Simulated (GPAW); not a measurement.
**ZnNi3C (Pm-3m): the C K absorption edge**

What does one-electron theory with a core hole give for the C K edge of ZnNi3C (Pm-3m)?

Main program and level: GPAW 26.7.0; X-ray absorption from dipole matrix elements to empty bands, plane-wave PAW LDA.

## 1. Starting point

Symmetry: Pm-3m, No. 221, cubic system. The conventional cell has a = 3.766 Å, b = 3.766 Å, c = 3.766 Å, α = 90.00°, β = 90.00°, γ = 90.00°. Zn has 12 Ni at 2.66 Å nearest. Nearest to Ni lie 2 C at 1.88 Å and 4 Zn at 2.66 Å and 8 Ni at 2.66 Å. C has 6 Ni at 1.88 Å nearest. Farther neighbours are not listed.

Coordinates:

```xyz
5
Lattice="3.7663 0.0000 0.0000 0.0000 3.7663 0.0000 0.0000 0.0000 3.7663" Properties=species:S:1:pos:R:3 pbc="T T T"
Zn    0.0000    0.0000    0.0000
Ni    1.8831    0.0000    1.8831
Ni    1.8831    1.8831    0.0000
Ni    0.0000    1.8831    1.8831
C     1.8831    1.8831    1.8831
```

## 2. Ground state of the crystal

The ground state comes first: it tells whether the system has a gap, which decides how the excited electron is treated.

scf.py

```python
import numpy as np
from ase import Atoms
from ase.parallel import parprint, paropen
from gpaw import GPAW, PW, FermiDirac, Mixer, MixerDif, setup_paths
from gpaw.test import gen
setup_paths.insert(0, '.')
gen('C', name='nch1s', xcname='LDA', corehole=(1, 0, 0), write_xml=True)
from gpaw.mpi import world
world.barrier()

atoms = Atoms('ZnNi3C',
    cell=[[3.766253, 0, 0],
     [0, 3.766253, 0],
     [0, 0, 3.766253]],
    scaled_positions=[[0, 0, 0],
     [0.5, 0, 0.5],
     [0.5, 0.5, 0],
     [0, 0.5, 0.5],
     [0.5, 0.5, 0.5]],
    magmoms=[0.0, 2.0, 2.0, 2.0, 0.0],
    pbc=True)
atoms.calc = calc = GPAW(legacy_gpaw=True, mode=PW(430), xc='LDA', setups={4: 'nch1s'},
    kpts={'size': (7, 7, 7), 'gamma': True}, occupations=FermiDirac(0.05),
    charge=0, mixer=MixerDif(0.05, 8, 50), maxiter=150,
    convergence={'density': 0.0001}, txt='scf.txt')
energy = atoms.get_potential_energy() + calc.get_reference_energy()
ef = calc.get_fermi_level()
out = dict(energy=energy, fermi=ef, forces=atoms.get_forces().tolist(), magmoms=atoms.get_magnetic_moments().tolist())
parprint(f'all-electron energy {energy:.4f} eV, Fermi level {ef:.4f} eV')
ev = np.array([[calc.get_eigenvalues(k, s) for k in range(len(calc.get_ibz_k_points()))] for s in range(calc.get_number_of_spins())])
out['homo'], out['lumo'], out['counts'] = ev[ev < ef].max(), ev[ev > ef].min(), sorted(set((ev < ef).sum((0, 2)).tolist()))
out['filled'] = (ev[:, 0] < ef).sum(1).tolist()
import json
with paropen('out.json', 'w') as f:
    json.dump(out, f)
```

On the command line:

```console
$ OMP_NUM_THREADS=1 mpirun -n 4 gpaw python scf.py
```

Numbers of over 12 decimals in the logs are rounded to 6 here.

Log:

```text
Input parameters:
  convergence: {density: 0.0001}
  kpts: {gamma: True,
         size: (7, 7, 7)}
  maxiter: 150
  mixer: {backend: pulay,
          beta: 0.05,
          method: difference,
          nmaxold: 8,
          weight: 50}
  mode: {ecut: 430.0,
         name: pw}
  occupations: {fixmagmom: False,
                name: fermi-dirac,
                width: 0.05}
  setups: {4: nch1s}

Initialize ...

[... PAW data sets ...]

Reference energy: -173708.491860  # eV

Spin-polarized calculation.
Initial magnetic moment: 6.000000

[... convergence settings ...]
Symmetries present (total): 48
  [... symmetry matrices ...]

343 k-points: 7 x 7 x 7 Monkhorst-Pack grid
20 k-points in the irreducible part of the Brillouin zone
       k-points in crystal coordinates                weights
   0:     0.00000000    0.00000000    0.00000000          1/343
   1:     0.14285714    0.00000000    0.00000000          6/343
   2:     0.14285714    0.14285714    0.00000000         12/343
   3:     0.14285714    0.14285714    0.14285714          8/343
   4:     0.28571429    0.00000000    0.00000000          6/343
   5:     0.28571429    0.14285714    0.00000000         24/343
   6:     0.28571429    0.14285714    0.14285714         24/343
   7:     0.28571429    0.28571429    0.00000000         12/343
   8:     0.28571429    0.28571429    0.14285714         24/343
   9:     0.28571429    0.28571429    0.28571429          8/343
          ...
  19:     0.42857143    0.42857143    0.42857143          8/343

Wave functions: Plane wave expansion
  Cutoff energy: 430.000 eV
  Number of coefficients (min, max): 1045, 1092
  Pulay-stress correction: 0.000000 eV/Ang^3 (de/decut=0.000000)
  Using FFTW library
  Wavefunction extrapolation:
    Improved wavefunction reuse through dual PAW basis

Occupation numbers: Fermi-Dirac:
  width: 0.0500  # eV

Eigensolver
   Davidson(niter=2)

Densities:
  Coarse grid: 20*20*20 grid
  Fine grid: 40*40*40 grid
  Total Charge: 0.000000

Density mixing:
  Method: difference
  Backend: pulay
  Linear mixing parameter: 0.05
  old densities: 8
  Width of damping distribution: 1.1
  Damping of long wavelength oscillations: 50

[... Hamiltonian set-up ...]
Number of atoms: 5
Number of atomic orbitals: 49
Number of bands in calculation: 46
Number of valence electrons: 64
Bands to converge: occupied

... initialized

Initializing position-dependent things.

Density initialized from atomic densities
Creating initial wave functions:
  46 bands from LCAO basis set

Positions:
   0 Zn     0.000000    0.000000    0.000000    ( 0.0000,  0.0000,  0.0000)
   1 Ni     1.883126    0.000000    1.883126    ( 0.0000,  0.0000,  2.0000)
   2 Ni     1.883126    1.883126    0.000000    ( 0.0000,  0.0000,  2.0000)
   3 Ni     0.000000    1.883126    1.883126    ( 0.0000,  0.0000,  2.0000)
   4 C      1.883126    1.883126    1.883126    ( 0.0000,  0.0000,  0.0000)

Unit cell:
           periodic     x           y           z      points  spacing
  1. axis:    yes    3.766253    0.000000    0.000000    20     0.1883
  2. axis:    yes    0.000000    3.766253    0.000000    20     0.1883
  3. axis:    yes    0.000000    0.000000    3.766253    20     0.1883

  Lengths:   3.766253   3.766253   3.766253
  Angles:   90.000000  90.000000  90.000000

Effective grid spacing dv^(1/3) = 0.1883

iter:   1   -38.227168                   +6.0039
iter:   2   -38.675523   -0.56  -1.37    +3.1677
iter:   3   -37.564387   -0.97  -1.45    +1.2249
iter:   4   -37.683060   -1.95  -1.86    +0.9812
iter:   5   -37.704257   -3.04  -1.91    +0.6758
iter:   6   -37.682121c  -2.47  -1.90    +0.4585
iter:   7   -37.623333   -2.47  -2.10    +0.8272
iter:   8   -37.568411   -2.79  -2.40    -0.8152
iter:   9   -37.592518   -3.46  -2.95    +0.1880
iter:  10   -37.585114c  -3.76  -2.83    +0.0758
iter:  11   -37.586614c  -4.98  -3.38    +0.0393
iter:  12   -37.584812c  -4.56  -3.23    +0.0161
iter:  13   -37.584604c  -4.94  -3.54    -0.0059
iter:  14   -37.584279c  -5.17  -3.97    -0.0044
iter:  15   -37.584263c  -5.56  -4.23c   -0.0029
iter:  16   -37.584241c  -7.37  -4.63c   -0.0024
iter:  17   -37.584231c  -7.24  -5.03c   -0.0003
iter:  18   -37.584232c  -8.32c -5.08c   +0.0002

Converged after 18 iterations.

Dipole moment: (-0.000000, -0.000000, -0.000000) |e|*Ang

Total magnetic moment: (0.000000, 0.000000, 0.000175)
Local magnetic moments:
   0 Zn ( 0.000000,  0.000000, -0.000002)
   1 Ni ( 0.000000,  0.000000,  0.000067)
   2 Ni ( 0.000000,  0.000000,  0.000067)
   3 Ni ( 0.000000,  0.000000,  0.000067)
   4 C  ( 0.000000,  0.000000, -0.000006)

Energy contributions relative to reference atoms: (reference = -173708.491860)

Kinetic:        +23.451382
Potential:      -15.720323
External:        +0.000000
XC:             -45.388456
Entropy (-ST):   -0.032011
Local:           +0.089171
SIC:             +0.000000
--------------------------
Free energy:    -37.600237
Extrapolated:   -37.584232

Spin contamination: 0.000026 electrons
Showing only first 2 kpts
                      Up                     Down
 Kpt  Band  Eigenvalues  Occupancy  Eigenvalues  Occupancy
  0    30      7.16558    1.00000      7.16566    1.00000
  0    31      7.16558    1.00000      7.16566    1.00000
  0    32      7.49357    0.99985      7.49364    0.99985
  0    33     10.73500    0.00000     10.73505    0.00000

  1    30      7.30731    1.00000      7.30738    1.00000
  1    31      7.30731    1.00000      7.30738    1.00000
  1    32      7.41820    0.99997      7.41827    0.99997
  1    33     10.75322    0.00000     10.75326    0.00000

Fermi level: 7.93409

No gap
No difference between direct/indirect transitions

Forces in eV/Ang:
  0 Zn    0.00000    0.00000    0.00000
  1 Ni    0.00000    0.00000    0.00000
  2 Ni    0.00000    0.00000    0.00000
  3 Ni    0.00000    0.00000    0.00000
  4 C    -0.00000   -0.00000    0.00000
Scalar-relativistic atomic LDA calculation for C (Carbon, Z=6)
Core hole in 1s state (1s occupation: 2.0)
300 radial gridpoints.
|------------------------------------------------|
|------------------------------------------------|
[... the atom generator's iteration count ...]

Energy contributions:
-------------------------
Kinetic:      +37.233774
XC:            -4.729621
Potential:    -69.944456
-------------------------
Total:        -37.440303

state      eigenvalue         ekin         rmax
-----------------------------------------------
1s^2.0 :    -9.951671    15.733548        0.175
2s^2.0 :    -0.501207     1.649369        1.216
2p^2.0 :    -0.198967     1.233970        1.191
-----------------------------------------------
(units: Bohr and Hartree)

Generating PAW setup
Kinetic energy of the core from tauc = 31.481335
Cutoffs:
rc(s)=1.200
rc(p)=1.200
rc(d)=1.200
rc(vbar)=1.080
rc(comp)=1.200
rc(nct)=1.200

Kinetic energy of the core states: 31.467096
Charge: 0.0
Core electrons: 2.0
Valence electrons: 4.0
Pseudo-core charge: 0.032813
Shape function alpha=6.944
Pseudo-electron charge 4.032078
state    eigenvalue         norm
--------------------------------
2s(2) :    -0.501207     1.045313
*s    :     0.498793
2p(2) :    -0.198967     0.954320
*p    :     0.801033
*d    :     0.000000
--------------------------------

Diagonalizing with gridspacing h=0.050

state   all-electron     PAW
-------------------------------
2s:      -0.501207    -0.501829
2p:      -0.198967    -0.199729
*d:                    0.045938
*f:                    0.074849
-------------------------------
all-electron energy -173746.0761 eV, Fermi level 7.9341 eV
```

Run time: 14 s. Hardware: 4 MPI ranks of Arm Neoverse V2, shared host; peak memory 0.26 GiB.

The mesh shows no gap, so the system is treated as a metal and the core electron is put at the Fermi level (neutral cell).

## 3. Spectrum without a core hole, C atom 5

Without a hole the spectrum is the empty density of states of the right symmetry on the absorber, weighted by matrix elements. It needs only the small cell and serves as the baseline. The data set with a hole of occupation 0 only carries the core orbital.

The absorber has 6 Ni at 1.88 Å (octahedral, site symmetry m-3m).

xas.py

```python
import numpy as np
from ase import Atoms
from ase.parallel import parprint, paropen
from gpaw import GPAW, PW, FermiDirac, Mixer, MixerDif, setup_paths
from gpaw.test import gen
setup_paths.insert(0, '.')
gen('C', name='nch1s', xcname='LDA', corehole=(1, 0, 0), write_xml=True)
from gpaw.mpi import world
world.barrier()

atoms = Atoms('ZnNi3C',
    cell=[[3.766253, 0, 0],
     [0, 3.766253, 0],
     [0, 0, 3.766253]],
    scaled_positions=[[0, 0, 0],
     [0.5, 0, 0.5],
     [0.5, 0.5, 0],
     [0, 0.5, 0.5],
     [0.5, 0.5, 0.5]],
    magmoms=[0.0, 2.0, 2.0, 2.0, 0.0],
    pbc=True)
atoms.calc = calc = GPAW(legacy_gpaw=True, mode=PW(430), xc='LDA', setups={4: 'nch1s'},
    kpts={'size': (9, 9, 9), 'gamma': True}, occupations=FermiDirac(0.1),
    charge=0, mixer=MixerDif(0.05, 8, 50), maxiter=150,
    convergence={'density': 0.0001}, txt='scf.txt')
energy = atoms.get_potential_energy() + calc.get_reference_energy()
ef = calc.get_fermi_level()
out = dict(energy=energy, fermi=ef, forces=atoms.get_forces().tolist(), magmoms=atoms.get_magnetic_moments().tolist())
parprint(f'all-electron energy {energy:.4f} eV, Fermi level {ef:.4f} eV')
ev = np.array([[calc.get_eigenvalues(k, s) for k in range(len(calc.get_ibz_k_points()))] for s in range(calc.get_number_of_spins())])
out['homo'], out['lumo'], out['counts'] = ev[ev < ef].max(), ev[ev > ef].min(), sorted(set((ev < ef).sum((0, 2)).tolist()))
out['filled'] = (ev[:, 0] < ef).sum(1).tolist()

from ase.units import Ha
from gpaw.xas import dipole_matrix_elements
nb = int(calc.get_number_of_electrons() / 2) + 50
top = nb
nscf = calc.fixed_density(kpts={'size': (8, 8, 8), 'gamma': True},
    convergence={'eigenstates': 1.0}, txt='nscf.txt')
nscf.diagonalize_full_hamiltonian(nbands=nb)
cell = atoms.cell.array
ops = [cell.T @ U.T @ np.linalg.inv(cell.T) for U in nscf.wfs.kd.symmetry.op_scc]
E = np.arange(-25, 34, 0.1)
fwhm = np.interp(E, [4, 25], [0.9, 3.5])
Y, X, zero, highest = 0, 0, 1e9, 1e9
for spin in range(nscf.get_number_of_spins()):
    wfs = nscf.wfs
    A = dipole_matrix_elements(wfs.setups[4])
    eps = np.zeros((wfs.kd.nibzkpts, nb))
    d = np.zeros((3, A.shape[1], wfs.kd.nibzkpts, nb), complex)
    for kpt in wfs.kpt_u:
        if kpt.s == spin and 4 in kpt.P_ani:
            eps[kpt.k] = kpt.eps_n * Ha
            d[:, :, kpt.k] = (kpt.weight * wfs.nspins / 2) ** 0.5 * np.inner(A, kpt.P_ani[4])
    world.sum(eps)
    world.sum(d)
    T = np.einsum('amkn,bmkn->abkn', d, d.conj()).real
    T = sum(np.einsum('ai,ijkn,bj->abkn', R, T, R) for R in ops) / len(ops)
    empty = eps > ef
    zero, highest = min(zero, eps[empty].min()), min(highest, eps[:, top - 1].min())
    lines = [(eps, T, empty)] if spin == 0 else lines + [(eps, T, empty)]
for eps, T, empty in lines:
    f = np.einsum('aakn->akn', T).reshape(3, -1)
    x = eps.ravel() - zero
    w = np.interp(x, E, fwhm) / 2.35482
    g = np.exp(-0.5 * ((E[:, None] - x) / w) ** 2) / (w * (2 * np.pi) ** 0.5)
    Y = Y + (f * empty.ravel()) @ g.T
    X = X + (f * ~empty.ravel()) @ g.T
out.update(E=E.round(2).tolist(), xas=Y.tolist(), xes=X.tolist(), zero=zero, valid=highest - zero, nk=len(eps), nb=nb)
for i in range(0, len(E), 10):
    parprint(f'{E[i]:7.2f}', *(f'{v:10.3e}' for v in Y[:, i]))
import json
with paropen('out.json', 'w') as f:
    json.dump(out, f)
```

On the command line:

```console
$ OMP_NUM_THREADS=1 mpirun -n 4 gpaw python xas.py
```

Log:

```text
Input parameters:
  convergence: {density: 0.0001}
  kpts: {gamma: True,
         size: (9, 9, 9)}
  maxiter: 150
  mixer: {backend: pulay,
          beta: 0.05,
          method: difference,
          nmaxold: 8,
          weight: 50}
  mode: {ecut: 430.0,
         name: pw}
  occupations: {fixmagmom: False,
                name: fermi-dirac,
                width: 0.1}
  setups: {4: nch1s}

Initialize ...

[...]
2s:      -0.501207    -0.501829
2p:      -0.198967    -0.199729
*d:                    0.045938
*f:                    0.074849
-------------------------------
all-electron energy -173746.0784 eV, Fermi level 7.9544 eV
 -25.00 2.391e-251 2.391e-251 2.391e-251
 -24.00 1.322e-241 1.322e-241 1.322e-241
 -23.00 4.665e-232 4.665e-232 4.665e-232
 -22.00 1.051e-222 1.051e-222 1.051e-222
[...]
32.00  3.545e-04  3.545e-04  3.545e-04
  33.00  3.215e-04  3.215e-04  3.215e-04
[key lines of the parts left out:]
Converged after 18 iterations.
Dipole moment: (0.000000, 0.000000, -0.000000) |e|*Ang
Free energy:    -37.649288
Fermi level: 7.95443
```

The job ended after 80 s (4 MPI ranks; peak memory 0.44 GiB).

The C K spectrum, C atom 5, no core hole (energy from the lowest empty level; intensity scaled to a mean of 1 over the first 20 eV):

```csv
E (eV),intensity
-2.00,0.00
-1.25,0.00
-0.50,0.12
0.25,1.02
1.00,1.31
1.75,0.89
2.50,1.02
3.25,0.84
4.00,1.88
4.75,1.86
5.50,0.81
6.25,0.69
7.00,0.74
7.75,0.91
8.50,1.32
9.25,1.51
10.00,1.05
10.75,0.61
11.50,0.41
12.25,0.40
13.00,0.46
13.75,0.52
14.50,0.60
15.25,0.80
16.00,1.14
16.75,1.49
17.50,1.59
18.25,1.34
19.00,0.95
19.75,0.70
20.50,0.63
21.25,0.63
22.00,0.64
22.75,0.63
23.50,0.63
24.25,0.62
25.00,0.61
25.75,0.59
26.50,0.54
27.25,0.51
28.00,0.49
28.75,0.51
29.50,0.56
30.25,0.60
31.00,0.62
31.75,0.59
```

Main maxima below 24 eV (height): 0.8 eV (1.36), 2.4 eV (1.02), 4.4 eV (2.19), 9.1 eV (1.53) and 17.3 eV (1.60). A K edge sees empty p states; the first features are C p mixed into the empty d states of the Ni neighbours, and the broad ones above probably into the cations' higher empty bands.

The same matrix elements for filled bands give the C K emission of C atom 5 (ground-state approximation; energy from the lowest empty level, largest value 1):

```csv
E (eV),emission
-24.00,0.00
-23.25,0.00
-22.50,0.00
-21.75,0.00
-21.00,0.00
-20.25,0.00
-19.50,0.00
-18.75,0.00
-18.00,0.00
-17.25,0.00
-16.50,0.00
-15.75,0.00
-15.00,0.00
-14.25,0.00
-13.50,0.00
-12.75,0.01
-12.00,0.01
-11.25,0.00
-10.50,0.00
-9.75,0.00
-9.00,0.00
-8.25,0.09
-7.50,0.49
-6.75,0.57
-6.00,0.66
-5.25,0.90
-4.50,0.80
-3.75,0.23
-3.00,0.16
-2.25,0.08
-1.50,0.08
-0.75,0.11
0.00,0.21
0.75,0.02
1.50,0.00
2.25,0.00
3.00,0.00
```

Emission maxima: -5.0 eV (1.00) and -0.2 eV (0.23).

## 4. Supercell without a hole, the energy reference

The photon energy needs a difference of total energies, so the cell and mesh of the coming hole run are first run without a hole.

Edit scf.py of step 2 so:

```diff
@@ -10,15 +10,30 @@
 
-atoms = Atoms('ZnNi3C',
-    cell=[[3.766253, 0, 0],
-     [0, 3.766253, 0],
-     [0, 0, 3.766253]],
+atoms = Atoms('Zn4Ni12C4',
+    cell=[[3.766253, 3.766253, 3.766253],
+     [-3.766253, 3.766253, -3.766253],
+     [-3.766253, -3.766253, 3.766253]],
     scaled_positions=[[0, 0, 0],
+     [0, 0.5, 0.5],
      [0.5, 0, 0.5],
      [0.5, 0.5, 0],
-     [0, 0.5, 0.5],
-     [0.5, 0.5, 0.5]],
-    magmoms=[0.0, 2.0, 2.0, 2.0, 0.0],
+     [0.25, 0.75, 0],
+     [0.25, 0.25, 0.5],
+     [0.75, 0.75, 0.5],
+     [0.75, 0.25, 0],
+     [0.25, 0, 0.75],
+     [0.25, 0.5, 0.25],
+     [0.75, 0, 0.25],
+     [0.75, 0.5, 0.75],
+     [0.5, 0.25, 0.25],
+     [0.5, 0.75, 0.75],
+     [0, 0.25, 0.75],
+     [0, 0.75, 0.25],
+     [0.5, 0, 0],
+     [0.5, 0.5, 0.5],
+     [0, 0, 0.5],
+     [0, 0.5, 0]],
+    magmoms=[0.0, 0.0, 0.0, 0.0, 2.0, 2.0, 2.0, 2.0, 2.0, 2.0, 2.0, 2.0, 2.0, 2.0, 2.0, 2.0, 0.0, 0.0, 0.0, 0.0],
     pbc=True)
-atoms.calc = calc = GPAW(legacy_gpaw=True, mode=PW(430), xc='LDA', setups={4: 'nch1s'},
-    kpts={'size': (7, 7, 7), 'gamma': True}, occupations=FermiDirac(0.05),
+atoms.calc = calc = GPAW(legacy_gpaw=True, mode=PW(430), xc='LDA', setups={16: 'nch1s'},
+    kpts={'size': (5, 5, 5), 'gamma': True}, occupations=FermiDirac(0.1),
     charge=0, mixer=MixerDif(0.05, 8, 50), maxiter=150,
```

On the command line:

```console
$ OMP_NUM_THREADS=1 mpirun -n 4 gpaw python scf.py
```

Log:

```text
Input parameters:
  convergence: {density: 0.0001}
  kpts: {gamma: True,
         size: (5, 5, 5)}
  maxiter: 150
  mixer: {backend: pulay,
          beta: 0.05,
          method: difference,
          nmaxold: 8,
          weight: 50}
  mode: {ecut: 430.0,
         name: pw}
  occupations: {fixmagmom: False,
                name: fermi-dirac,
                width: 0.1}
  setups: {16: nch1s}

Initialize ...

[...]
2s(2) :    -0.501207     1.045313
*s    :     0.498793
2p(2) :    -0.198967     0.954320
*p    :     0.801033
*d    :     0.000000
--------------------------------

Diagonalizing with gridspacing h=0.050

state   all-electron     PAW
-------------------------------
2s:      -0.501207    -0.501829
2p:      -0.198967    -0.199729
*d:                    0.045938
*f:                    0.074849
-------------------------------
all-electron energy -694984.3312 eV, Fermi level 7.9565 eV
[key lines of the parts left out:]
Converged after 19 iterations.
Dipole moment: (0.000000, 0.000000, 0.000000) |e|*Ang
Free energy:   -150.606349
Fermi level: 7.95652
```

Run time: 5.6 min. Hardware: 4 MPI ranks; peak memory 0.75 GiB.

Reference energy: -694984.331 eV with the cores included.

[end of part 1 of 3]

[Banner, clock and machine lines of the logs are left out without a mark of their own.]

[Logs are printed without paths, hosts, clocks, repeated set-up lines and the standing remarks that a program may print on its own settings, such as how far it seeks lower states.]

[Hosts, paths, dates, database ids (printed as entryN), source tags and the programs' standing remarks are cut or masked in the printed files.]

[Lists of maxima count a maximum above −3 eV only where it reaches 4 % of the highest in the window and stands out from its surroundings by 2 % of it (1.5 % where it reaches 55 %); shoulders and weaker maxima are passed over, and of the rest the first, up to two pre-edge ones and the few strongest are named.]
